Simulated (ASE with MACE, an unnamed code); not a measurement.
# Which site? As in place of Si in Σ13 (320)[001] symmetric tilt boundary in Si with 25 % Ge, 7 of 14 solute atoms at the boundaries (56 atoms): runs compared

Aim: make As in place of Si at several sites of Σ13 (320)[001] symmetric tilt boundary in Si with 25 % Ge, 7 of 14 solute atoms at the boundaries (56 atoms), relax each, and compare their energies.

Computed with the unnamed code: Kohn-Sham DFT, PBE, PAW (set soft_2), plane waves.

**1. The cell as built**

The cell holds 56 atoms: 42 Si and 14 Ge. Cell: a = 5.541 Å, b = 10.367 Å, c = 21.872 Å, α = 90.0°, β = 90.0°, γ = 74.5°. It derives from Si and Ge. Two grains of Si, mirror images, two boundaries a cell, the joint chosen and relaxed with the MACE-MP-0b2 potential; the cell scaled by Vegard's rule for 14 Ge among 56 atoms, 7 of them put at random on the 28 sites nearest the other grain and the rest on the 28 sites farthest from it; atoms relaxed with that potential at fixed cell. Lattice constants are starting values near those of PBE. Regions: lower grain, 28 atoms (22 Si and 6 Ge); upper grain, 28 atoms (8 Ge and 20 Si).

Limits known from the start: The cell is under 6 Å thick along one periodic direction, so every atom has periodic images of itself close by, which move with it and show among its neighbours and in g(r).

**2. The reference run**

The reference is a single point at the end of the relaxation.

Every defect cell starts from the geometry of this run and is relaxed in the fixed cell.

Its input, with most atom lines left out:

```yaml
crystal:
  lattice:
    - [5.54146, 0.0, 0.0]
    - [2.77073, 9.99002, 0.0]
    - [0.0, 0.0, 21.87224]
  atoms:
    - { symbol: Si, position: [0.30001, 0.19839, 0.98174] }
    - { symbol: Si, position: [0.64401, 0.01356, 0.00326] }
    - { symbol: Si, position: [0.55429, 0.82462, 0.04057] }
    - { symbol: Si, position: [0.96271, 0.6744, 0.05651] }
    - { symbol: Si, position: [0.80999, 0.48213, 0.06179] }
    - { symbol: Ge, position: [0.10203, 0.26901, 0.07816] }
    - { symbol: Ge, position: [0.92672, 0.06739, 0.09096] }
    [... atom lines 8 to 56 left out ...]
kpoints:
  mp_grid: { grid: [2, 1, 1] }
hamiltonian:
  xc: pbe
scf:
  occupations: { method: fermi_dirac, width: 0.025 }
output:
  forces: true
  stress: true
  populations: true
  dos:
    method: { smearing: { sigma: 0.08 } }
    de: 0.1
    projected:
      site_lists:
        Ge: [Ge]
        Si: [Si]
        lower_grain: [0, 1, 2, 3, 4, 5, 6, 7, 8, 9, 10, 11, 12, 13, 14, 15, 16, 17, 18, 19, 20, 21, 22, 23, 24, 25, 26, 27]
        upper_grain: [28, 29, 30, 31, 32, 33, 34, 35, 36, 37, 38, 39, 40, 41, 42, 43, 44, 45, 46, 47, 48, 49, 50, 51, 52, 53, 54, 55]
  eigenvalues: true
  write_density: true
  write_potential: true
  volumetric_format: npy
```

- free energy per atom: -1550.4975 eV/atom
- r.m.s. force component: 0.00972 eV/Å
- pressure: -1.321 GPa

Filled and empty levels are parted by 0.651 eV on the run's k-points; the mesh holds the band edges only if they fold onto it, so the gap at this level can be narrower or closed, while semilocal functionals tend to narrow gaps against experiment.

**3. The runs**

Each row is one run, on 1 × NVIDIA H100 80GB HBM3 with 6 threads of AMD EPYC 7R13 (Zen 3), shared host. The free energy is the program's total, comparable only between runs with the same functional, potentials and atoms.

| run | atoms | outcome | ionic steps, all passes | free energy (eV) | time | host memory (GiB) | planned on the GPU (GiB) |
| --- | --- | --- | --- | --- | --- | --- | --- |
| Single point at the start | 56 | converged | - | -86827.515 | 3.2 s | 1.2 | 6.5 |
| Relaxation | 56 | converged | 3 | -86827.860 | 5.1 s | 1.2 | 6.5 |
| Single point at the relaxed geometry | 56 | converged | - | -86827.860 | 4.4 s | 1.3 | 7.3 |
| As on a site of Si, site Si24 | 56 | converged | 3 | -91047.933 | 9.6 s | 1.4 | 13 |
| As on a site of Si, site Si45 | 56 | converged | 3 | -91047.852 | 8.5 s | 1.4 | 13 |
| As on a site of Si, site Si20 | 56 | converged | 4 | -91047.958 | 9.8 s | 1.4 | 13 |
| As on a site of Si, site Si28 | 56 | converged | 7 | -91047.956 | 14 s | 1.4 | 13 |
| As on a site of Si, site Si11 | 56 | converged | 3 | -91047.779 | 10 s | 1.4 | 13 |
| As on a site of Si, site Si56 | 56 | converged | 4 | -91048.036 | 10 s | 1.4 | 13 |
| As on a site of Si, site Si44 | 56 | converged | 3 | -91047.777 | 7.2 s | 1.4 | 13 |
| As on a site of Si, site Si8 | 56 | converged | 3 | -91047.914 | 8.3 s | 1.4 | 13 |
| As on a site of Si, site Si50 | 56 | converged | 6 | -91048.001 | 13 s | 1.4 | 13 |

In some runs the program notes that starting moments were not kept. Further notices: filled band counts differ across k points.

Local excerpt of 11 atoms (numbers count through the whole input) about site Si56, the cheapest one, after relaxation; x, y, z are measured from there.

| atom | x | y | z | distance (Å) | bonds |
| --- | --- | --- | --- | --- | --- |
| As56 | -0.02 | 0.08 | -0.02 | 0.09 | 3 |
| Si51 | 0.95 | -0.60 | 2.06 | 2.35 | 4 |
| Si26 | -1.59 | -1.26 | -1.33 | 2.42 | 4 |
| Si55 | -1.61 | 1.85 | 0.54 | 2.51 | 4 |
| Ge25 | 2.12 | 0.26 | -1.71 | 2.74 | 3 |
| Si24 | -2.12 | 2.30 | -1.72 | 3.57 | 4 |
| Si50 | 2.33 | 1.35 | 2.42 | 3.62 | 4 |
| Si52 | 1.91 | -2.72 | 1.67 | 3.72 | 4 |
| Si20 | 0.79 | 0.01 | -3.66 | 3.74 | 4 |
| Si21 | -0.37 | -1.94 | -3.18 | 3.74 | 4 |
| Ge25 | -3.42 | 0.26 | -1.71 | 3.83 | 3 |

The column of bonds counts only the pairs Si-Si within 2.88 Å, Si-Ge within 2.98 Å, Si-As within 2.83 Å, Ge-Ge within 2.93 Å; other neighbours, such as metal atoms beside each other in a compound, aren't counted, and periodic images can show an atom twice.

**4. The sites compared**

All these cells hold the same atoms, so their energies can be compared with no chemical potential.

| site | neighbours | mean distance (Å) | atoms within 6 Å | region | distance to the other part (Å; 6 means 6 or more) | energy over the best site (eV) | before relaxation (eV) | gain on relaxing (eV) |
| --- | --- | --- | --- | --- | --- | --- | --- | --- |
| Si56 | Si3Ge | 2.42 | 40 | upper grain | 2.4 | 0.00 | 0.00 | 0.24 |
| Si50 | Si4 | 2.47 | 35 | upper grain | 4.1 | 0.04 | 0.06 | 0.26 |
| Si20 | Si3Ge | 2.35 | 40 | lower grain | 3.7 | 0.08 | 0.03 | 0.20 |
| Si28 | Si2Ge2 | 2.43 | 40 | lower grain | 2.5 | 0.08 | 0.03 | 0.19 |
| Si24 | Si3Ge | 2.40 | 41 | lower grain | 2.4 | 0.10 | 0.07 | 0.21 |
| Si8 | Si3Ge | 2.37 | 38 | lower grain | 3.6 | 0.12 | 0.04 | 0.16 |
| Si45 | Si4 | 2.40 | 39 | upper grain | 6.0 | 0.18 | 0.12 | 0.18 |
| Si11 | Si2Ge2 | 2.43 | 38 | lower grain | 5.4 | 0.26 | 0.19 | 0.17 |
| Si44 | Si4 | 2.38 | 39 | upper grain | 5.8 | 0.26 | 0.18 | 0.16 |

Neighbours are those of the relaxed host within 2.88 Å (Si-Si), 2.98 Å (Si-Ge); other pairs aren't counted.

**5. What came out**

The cheapest site is Si56 (4 neighbours, Si3Ge, in the upper grain); the dearest, Si44 (4 neighbours, Si4, in the upper grain), costs 0.26 eV more. Over 9 sites the energy rises with the distance to the other part (correlation +0.80). Sites with the same first shell differ by up to 0.22 eV, from their geometry, farther neighbours or both. Relaxation gains 0.16 to 0.26 eV and leaves the best site the same.

**Limits.** Defects are neutral and interact with their images. The reference ran with fermi-dirac smearing of 0.025 eV, but 9 of the 9 defect cells with fermi-dirac smearing of 0.025 eV, spin polarised. In the spin-polarised runs the search for a state of lower energy was switched off. Only 9 of the 42 Si sites were tried; unless symmetry makes the others alike to these, a cheaper one may exist. The host structure and its lattice constant were typed by rule, without a check against the phase diagram.

The DFT runs together took 1.7 min of wall time.

[Logs are printed without paths, hosts, clocks, repeated set-up lines and the standing remarks that a program may print on its own settings, such as how far it seeks lower states.]

[Hosts, paths, dates, database ids (printed as entryN), source tags and the programs' standing remarks are cut or masked in the printed files.]
